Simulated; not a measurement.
# AgCl/KF: band offsets and transmission through a thin layer, part 2 of 5

Wanted: offsets, T(E) and decay with thickness for AgCl/KF. The lead is AgCl rock salt(001) and the layer set into it KF rock salt(001), on a common net of side 3.833 Å (-3.4 % and +0.0 % against typed lattice constants near PBE's). Layer spacings come from each crystal relaxed along the normal on that net, and the joins take the mean spacing. The first steps treat the bulk crystals alone.

PBE DFT, plane waves, PAW files (the session's first sound run).

So far. Step 3 (Band edges, strain -0.0337, crystal AgCl rock salt(001)): The searched edges give 0.679 eV, as on the mesh.

## Step 4: Relaxing along the normal, strain 0.0001, crystal KF rock salt(001)

System of this step: KF. It takes space group Fm-3m (No. 225, cubic). The conventional cell has a = 5.420 Å, b = 5.420 Å, c = 5.420 Å, α = 90.00°, β = 90.00°, γ = 90.00°. Nearest to F lie 6 K at 2.71 Å. Nearest to K lie 6 F at 2.71 Å. Farther neighbours and most contacts between anions are not listed.

The crystal is held to the common net and relaxed along the normal.

Contents of input.yaml:

```yaml
crystal:
  lattice:
    - [3.833, 0.0, 0.0]
    - [0.0, 3.833, 0.0]
    - [0.0, 0.0, 5.4195235908]
  atoms:
    - { symbol: F, position: [0.0, 0.0, 0.0] }
    - { symbol: K, position: [0.5, 0.5, 0.0] }
    - { symbol: F, position: [0.5, 0.5, 0.5] }
    - { symbol: K, position: [0.0, 0.0, 0.5] }
kpoints:
  mp_grid: { grid: [6, 6, 4] }
scf:
  occupations: { method: fixed }
  max_iter: 120
hamiltonian:
  xc: pbe
output: {}
relax:
  f_tol: 0.01
  max_steps: 40
  cell: { fix: [a, b, angles] }
```

The run is started by

```bash
$ dft run input.yaml --threads 4 --pin off --max-ram 8192MiB --backend cpu --events-out ev --progress --plain --runs-dir out
```

Numbers of over 12 decimals in the logs are rounded to 6 here.

Output:

```text
[...]
Crystal: 4 atoms, lattice volume = 79.623 Å³
Basis set: ecut = 420 eV, 1539 PW (Γ), exchange–correlation on 54×54×80 points (8 copies of the dense FFT grid, shifted against one another)
Bands: 20, of which v1, the nominal top of the filled ones, is band 16 counted from 1 (15 counted from 0)
Symmetry: 32 space group operations
[...]
k-points: 30 of 144
[...]
SCF iter   1: F=—  HF=-4697.607107 eV  |F-HF|=—  |Δ(HF+E_count)|=         —  Δρ=3.65e-4  dr2=4.16e-5  ethr=1.77e-3  ⟨swp⟩=4.6  Hψ=2528  notcnv=0  defer=47
[...]
SCF iter   6: F=-4697.605907 eV  HF=-4697.605907 eV  |F-HF|=2.76e-9  |Δ(HF+E_count)|=   2.07e-7  Δρ=1.61e-6  dr2=1.21e-9  ethr=3.13e-10  ⟨swp⟩=4.0  Hψ=1827  notcnv=0
SCF 1 converged in 6 iterations: F = -4697.605907 eV  dr2 = 1.21e-9
[...]
relax step   1: F+E_penalty+E_count = -4697.60590690 eV  Δ(F+E_penalty+E_count) = +0.000e0 eV  max|allowed force component| = 4.918e-30 eV/Å  Δτ_max = 0.0000 Å  P = +0.008 GPa  Ω = 79.623 Å³  fix = [a, b, alpha, beta, gamma]  reactions: a +0.005, b +0.005 GPa  (6 SCF iters, dr2 threshold 1.00e-7 eV, accepted)
[...]
SCF iter   7: F=-4697.605907 eV  HF=-4697.605907 eV  |F-HF|=1.09e-11  |Δ(HF+E_count)|=  6.28e-11  Δρ=1.59e-7  dr2=8.07e-12  ethr=1.00e-12  ⟨swp⟩=3.6  Hψ=1726  notcnv=0
SCF 2 converged in 7 iterations: F = -4697.605907 eV  dr2 = 8.07e-12
relax step   2: F+E_penalty+E_count = -4697.60590690 eV  Δ(F+E_penalty+E_count) = -7.503e-10 eV  max|allowed force component| = 2.428e-30 eV/Å  Δτ_max = 0.0000 Å  P = +0.008 GPa  Ω = 79.623 Å³  fix = [a, b, alpha, beta, gamma]  reactions: a +0.005, b +0.005 GPa  stress off target by 1.42e-2 GPa on what of the cell is left free  SCF on the basis re-selected at this cell (its energy is not comparable with the rows above)  (7 SCF iters)
[...]
SCF converged after 7 iterations
Free energy (F): -4697.605907 eV
[...]
Internal energy: -4697.605907 eV  (E = F + TS)
E sigma→0 (E₀):  -4697.605907 eV
Fermi energy:    1.174327 eV
[...]
--- Stress (GPa, compression-positive) ---
        0.005430       0.000000       0.000000
        0.000000       0.005430       0.000000
        0.000000       0.000000       0.014205
  P = ⅓ Tr σ = 0.0084 GPa (0.084 kbar)
--- Relaxed structure (1 steps of the walk, 1 accepted, 1 SCFs on fresh bases) ---
[...]
cell:  # Å, volume = 79.6230 Å³
    - [3.833, 0.0, 0.0]
    - [0.0, 3.833, 0.0]
    - [0.0, 0.0, 5.4195235908]
  atoms:
    - { symbol: F, position: [0.0, 0.0, 0.0] }
    - { symbol: K, position: [0.5, 0.5, 0.0] }
    - { symbol: F, position: [0.5, 0.5, 0.5] }
    - { symbol: K, position: [0.0, 0.0, 0.5] }
```

Wall time 1.4 s (4 threads of Arm Neoverse V1, shared host); peak memory 0.36 GiB.

Little changed from the start: no atom moved by 0.005 Å and no cell edge by 0.1 %.

This step gave:

| Item | Value |
| --- | --- |
| free energy | -4697.6059 eV |
| Fermi energy | 1.174 eV |
| pressure | 0.008355 GPa |

## Step 5: The bulk crystal and its band edges, strain 0.0001, crystal KF rock salt(001)

The band edges of the next crystal.

input.yaml, the sections that differ from step 4:

```yaml
kpoints:
  mp_grid: { grid: [6, 6, 6] }
  band_path: { path: [VBM, CBM], npoints: 24 }
output:
  eigenvalues: true
checkpoint:
  write: KF.run
  compress: false
  write_wavefunctions: false
# crystal, scf, hamiltonian: as in step 4
# relax: removed
```

Output:

```text
[...]
Crystal: 4 atoms, lattice volume = 79.623 Å³
Basis set: ecut = 420 eV, 1539 PW (Γ)
Bands: 20, of which v1, the nominal top of the filled ones, is band 16 counted from 1 (15 counted from 0)
Symmetry: 32 space group operations
[...]
k-points: 40 of 216
[...]
SCF iter   1: F=—  HF=-4697.607203 eV  |F-HF|=—  |Δ(HF+E_count)|=         —  Δρ=3.79e-4  dr2=4.62e-5  ethr=1.77e-3  ⟨swp⟩=4.6  Hψ=3375  notcnv=0  defer=65
[...]
SCF iter   6: F=-4697.606060 eV  HF=-4697.606060 eV  |F-HF|=4.13e-9  |Δ(HF+E_count)|=   2.55e-7  Δρ=1.70e-6  dr2=1.36e-9  ethr=3.13e-10  ⟨swp⟩=6.1  Hψ=3175  notcnv=0
SCF 1 converged in 6 iterations: F = -4697.606060 eV  dr2 = 1.36e-9
[...]
SCF converged after 6 iterations
Free energy (F): -4697.606060 eV
[...]
Internal energy: -4697.606060 eV  (E = F + TS)
E sigma→0 (E₀):  -4697.606060 eV
Fermi energy:    1.173948 eV
[...]
--- Band table (eV; the first three rows and the last of 40) ---
  k-point 0: bands = [... 12 lower, 1.1089, 1.1738, 1.1739, 1.1739, 7.1363, 9.3468, 11.2488, 11.7269]
  k-point 1: bands = [... 12 lower, 1.1091, 1.1091, 1.1646, 1.1646, 7.3836, 9.4563, 10.7852, 11.4729]
  k-point 2: bands = [... 12 lower, 1.1125, 1.1125, 1.1439, 1.1439, 8.0258, 9.7769, 9.8639, 10.8969]
  k-point 39: bands = [... 12 lower, 1.0002, 1.0002, 1.0002, 1.0002, 10.7632, 10.7632, 10.7632, 10.7632]
```

It took 2.3 s on 4 threads; peak memory 0.35 GiB.

Numbers from this step:

```yaml
free_energy: -4697.6061 eV
gap_on_the_k_mesh: 5.962 eV
gap_on_path: 5.962 eV, by band count; negative where bands overlap
edge_places_on_path: 0, 0 1/A along the path
```

Levels at VBM (eV): -0.23, -0.07, -0.07, 0.00, 0.00, 0.00, 5.96.

The searched edges give 5.96 eV, as on the mesh.

## Step 6: Transmission through the layer, stack AgCl 7 / KF 1, barrier thickness 2.84 Å

This step: PBE DFT, plane waves, PAW files; ballistic transmission by layer matching, the first crystal as both leads.

System of this step: AgCl (7) / KF (1). The cell holds 16 atoms: 7 Cl, 7 Ag, 1 F and 1 K. Its edges and angles: a = 3.833 Å, b = 3.833 Å, c = 23.442 Å, α = 90.0°, β = 90.0°, γ = 90.0°. Regions: 0: AgCl, 14 atoms (7 Cl and 7 Ag); 1: KF, 2 atoms (1 F and 1 K). The structure's axis is c.

The layer is set into the first crystal, whose middle serves as both leads. T(E) is solved over a window about the lead's gap, at the wavevectors (0, 0) and (0, 0.5).

Contents of input.yaml:

```yaml
crystal:
  lattice:
    - [3.833, 0.0, 0.0]
    - [0.0, 3.833, 0.0]
    - [0.0, 0.0, 23.4419386283]
  atoms:
    - { symbol: Cl, position: [0.0, 0.0, 0.0] }
    - { symbol: Ag, position: [0.5, 0.5, 0.0] }
    - { symbol: Cl, position: [0.5, 0.5, 0.1263436269] }
    - { symbol: Ag, position: [0.0, 0.0, 0.1263436269] }
    - { symbol: Cl, position: [0.0, 0.0, 0.2526872538] }
    - { symbol: Ag, position: [0.5, 0.5, 0.2526872538] }
    - { symbol: Cl, position: [0.5, 0.5, 0.3790308807] }
    - { symbol: Ag, position: [0.0, 0.0, 0.3790308807] }
    - { symbol: Cl, position: [0.0, 0.0, 0.5053745075] }
    - { symbol: Ag, position: [0.5, 0.5, 0.5053745075] }
    - { symbol: Cl, position: [0.5, 0.5, 0.6317181344] }
    - { symbol: Ag, position: [0.0, 0.0, 0.6317181344] }
    - { symbol: Cl, position: [0.0, 0.0, 0.7580617613] }
    - { symbol: Ag, position: [0.5, 0.5, 0.7580617613] }
    - { symbol: F, position: [0.5, 0.5, 0.8790308807] }
    - { symbol: K, position: [0.0, 0.0, 0.8790308807] }
kpoints:
  mp_grid: { grid: [6, 6, 1] }
scf:
  occupations: { method: fermi_dirac, width: 0.02585 }
  max_iter: 120
hamiltonian:
  xc: pbe
output:
  eigenvalues: true
  transmission:
    leads: [[6, 8]]
    kpoints: [[0.0, 0.0], [0.0, 0.5]]
    e_range: [-1.84, 2.36]
    de: 0.05
  write_potential: true
  write_density: true
  volumetric_format: npy
```

Output:

```text
[...]
Crystal: 16 atoms, lattice volume = 344.406 Å³
Basis set: ecut = 420 eV, 6759 PW (Γ)
Bands: 119, of which v1, the nominal top of the filled ones, is band 99 counted from 1 (98 counted from 0)
Symmetry: 16 space group operations
[...]
k-points: 10 of 36
[...]
SCF iter   1: F=—  HF=-63044.623298 eV  |F-HF|=—  |Δ(HF+E_count)|=         —  Δρ=9.36e-4  dr2=9.26e-3  ethr=1.77e-3  ⟨swp⟩=5.7  Hψ=4066  notcnv=0  defer=6
[...]
SCF iter   8: F=-63044.627003 eV  HF=-63044.627003 eV  |F-HF|=1.18e-8  |Δ(HF+E_count)|=   1.24e-7  Δρ=2.18e-6  dr2=2.38e-8  ethr=5.05e-11  ⟨swp⟩=8.0  Hψ=3629  notcnv=0
SCF 1 converged in 8 iterations: F = -63044.627003 eV  dr2 = 2.38e-8
[...]
transmission: 8 of 64 steps passed
transmission: 16 of 64 steps passed
[...]
transmission: 64 of 64 steps passed
SCF converged after 8 iterations
Free energy (F): -63044.627003 eV
[...]
Internal energy: -63044.627003 eV  (E = F + TS)
E sigma→0 (E₀):  -63044.627003 eV
Entropy (-TS):   -0.000000 eV (-0.000 meV/atom)
Fermi energy:    7.899878 eV
[...]
--- Band table (eV; the first three rows and the last of 10) ---
  k-point 0: bands = [... 95 lower, 5.6961, 5.6961, 5.7326, 5.8187, 8.2653, 8.8504, 9.0899, 9.7725, ... 16 higher]
  k-point 1: bands = [... 95 lower, 6.0166, 6.0934, 6.2176, 6.2914, 9.1389, 9.5257, 9.7232, 10.4197, ... 16 higher]
  k-point 2: bands = [... 95 lower, 6.9686, 7.0088, 7.0332, 7.0448, 10.7511, 10.8586, 10.9701, 11.4181, ... 16 higher]
  k-point 9: bands = [... 95 lower, 5.6748, 5.6775, 5.8143, 5.8909, 9.6146, 9.7535, 10.0053, 10.1436, ... 16 higher]
--- Transmission ---
  basis      : 137 plane waves across, 32 finite elements along
  points     : 2, as listed
  energies   : 85 from -1.840000 to 2.360000 eV about the Fermi level, 0.050000 eV apart; the leads are filled to 0.000000 eV, and channels, transmission and decay are at 0.010000 eV
  crystal 0  : Cl1Ag1, at the sites [6, 8], period 2.9617 Å, over 20.73 Å; its Hamiltonian steps by up to 0.6 meV
    offset         : up to 0.0000 Å between an atom of the period and one for which it stands
    channels       : 0.000000e0 a spin
    conductance    : none, the energies end too early or step too widely for 300 K: set another output.transmission.e_range or a lower de, or, where they end at an eighth of basis.ecutwfc, a higher one
    slowest decay  : 0.1437 /Å at (0.0000, 0.0000)
  junction   : crystal 0 to crystal 0, 10.37 to 30.85 Å
    transmission   : 0.000000e0 a spin
[...]
```

It took 15 s on 4 threads; peak memory 1.1 GiB; 59 s of CPU time.

Numbers from this step:

```
free energy                                     : -63044.6270 eV
Fermi energy                                    : 7.900 eV
potential step in the lower lead                : 0.6 meV
slowest decay in the lead, at its filling level : 0.1437 Å⁻¹
```

One spin. The transmission, mean over the listed wavevectors by energy, zero at the Fermi level:

```csv
energy (eV),"transmission, mean over the listed wavevectors"
-1.790,0.474
-1.590,0.462
-1.390,0.430
-1.190,0.348
-0.990,0.0369
-0.790,0
-0.590,0
-0.390,0
-0.190,0
0.010,0
0.210,0
0.410,0.123
0.610,0.213
0.810,0.267
1.010,0.303
1.210,0.331
1.410,0.355
1.610,0.382
1.810,0.421
2.010,0.284
2.210,0.145
```

Lower lead, k parallel (0, 0); values up to 1.5 1/Å, a degenerate pair printed once or twice; energies at which all values exceed this have no row. The Im kz of the slowest decaying states by energy, zero at the Fermi level:

```
energy (eV)  decay 1 (Å⁻¹)  decay 2 (Å⁻¹)  decay 3 (Å⁻¹)  decay 4 (Å⁻¹)
    -1.7400          0.404          0.538          0.621           1.08
    -1.4900          0.419          0.513          0.670           1.12
    -1.2400          0.357          0.573          0.708           1.16
    -0.9900          0.315          0.610          0.739           1.20
    -0.7400          0.279          0.634          0.764           1.24
    -0.4900          0.242          0.650          0.785           1.27
    -0.2400          0.200          0.660          0.802           1.30
     0.0100          0.144          0.665          0.816           1.33
     0.2600         0.0216          0.666          0.827           1.37
     0.5100          0.529          0.798          0.836           1.41
     0.7600          0.451          0.844          0.862           1.46
     1.0100          0.384          0.849          0.906              -
     1.2600          0.315          0.853          0.939              -
     1.5100          0.231          0.855          0.966              -
     1.7600         0.0848          0.857          0.988              -
     2.0100          0.857           1.01              -              -
     2.2600          0.856           1.02              -              -
```

Lower lead, k parallel (0, 0). The Re kz of states that move upwards by energy, zero at the Fermi level:

| energy (eV) | channel 1 (Å⁻¹) | channel 2 (Å⁻¹) |
| --- | --- | --- |
| -1.84 | - | - |
| -1.74 | - | - |
| -1.59 | - | - |
| -1.49 | - | - |
| -1.39 | - | - |
| -1.29 | - | - |
| -1.14 | - | - |
| -1.04 | - | - |
| -0.94 | - | - |
| -0.84 | - | - |
| -0.69 | - | - |
| -0.59 | - | - |
| -0.49 | - | - |
| -0.34 | - | - |
| -0.24 | - | - |
| -0.14 | - | - |
| -0.04 | - | - |
| 0.01 | - | - |
| 0.11 | - | - |
| 0.21 | - | - |
| 0.31 | 0.0610 | - |
| 0.41 | 0.111 | - |
| 0.56 | 0.160 | - |
| 0.66 | 0.187 | - |
| 0.76 | 0.211 | - |
| 0.86 | 0.233 | - |
| 1.01 | 0.265 | - |
| 1.11 | 0.285 | - |
| 1.21 | 0.304 | - |
| 1.36 | 0.333 | - |
| 1.46 | 0.352 | - |
| 1.56 | 0.371 | - |
| 1.66 | 0.390 | - |
| 1.81 | -1.01 | 0.421 |
| 1.91 | -0.911 | 0.442 |
| 2.01 | -0.851 | 0.465 |
| 2.11 | -0.800 | 0.491 |
| 2.26 | -0.724 | 0.540 |
| 2.36 | -0.630 | 0.621 |

Lower lead, k parallel (0, 0.5); values up to 1.5 1/Å, a degenerate pair printed once or twice; energies at which all values exceed this have no row. Table of Im kz of the slowest decaying states by energy, zero at the Fermi level:

| energy (eV) | decay 1 (Å⁻¹) | decay 2 (Å⁻¹) | decay 3 (Å⁻¹) | decay 4 (Å⁻¹) |
| --- | --- | --- | --- | --- |
| -1.790 | 0.604 | 0.851 | 1.48 | - |
| -1.590 | 0.640 | 0.937 | - | - |
| -1.390 | 0.668 | 1.09 | 1.39 | - |
| -1.190 | 0.690 | 1.06 | 1.38 | - |
| -0.990 | 0.708 | 0.870 | - | - |
| -0.790 | 0.139 | 0.723 | 0.726 | - |
| -0.590 | 0.193 | 0.544 | 0.735 | - |
| -0.390 | 0.23 | 0.262 | 0.744 | - |
| -0.190 | 0.258 | 0.550 | 0.752 | - |
| 0.010 | 0.280 | 0.630 | 0.759 | - |
| 0.210 | 0.297 | 0.674 | 0.764 | - |
| 0.410 | 0.311 | 0.702 | 0.769 | - |
| 0.610 | 0.321 | 0.721 | 0.772 | - |
| 0.810 | 0.329 | 0.734 | 0.776 | - |
| 1.010 | 0.335 | 0.744 | 0.779 | - |
| 1.210 | 0.338 | 0.750 | 0.782 | - |
| 1.410 | 0.339 | 0.755 | 0.785 | - |
| 1.610 | 0.338 | 0.757 | 0.788 | - |
| 1.810 | 0.334 | 0.758 | 0.793 | 1.50 |
| 2.010 | 0.327 | 0.757 | 0.799 | 1.46 |
| 2.210 | 0.318 | 0.755 | 0.808 | 1.43 |

At the listed wavevectors the lead's channels close after -0.44 eV and open again at +0.31 eV (grid energies). At +0.51 eV, 0.2 eV over the upper of these grid energies, the mean transmission is 0.18, and at -0.64 eV it is 0. In the worse lead the potential repeats within 0.6 meV, which the program lets pass.

[end of part 2 of 5]

[Logs are printed without paths, hosts, clocks, repeated set-up lines and the standing remarks that a program may print on its own settings, such as how far it seeks lower states.]

[Hosts, paths, dates, database ids (printed as entryN), source tags and the programs' standing remarks are cut or masked in the printed files.]
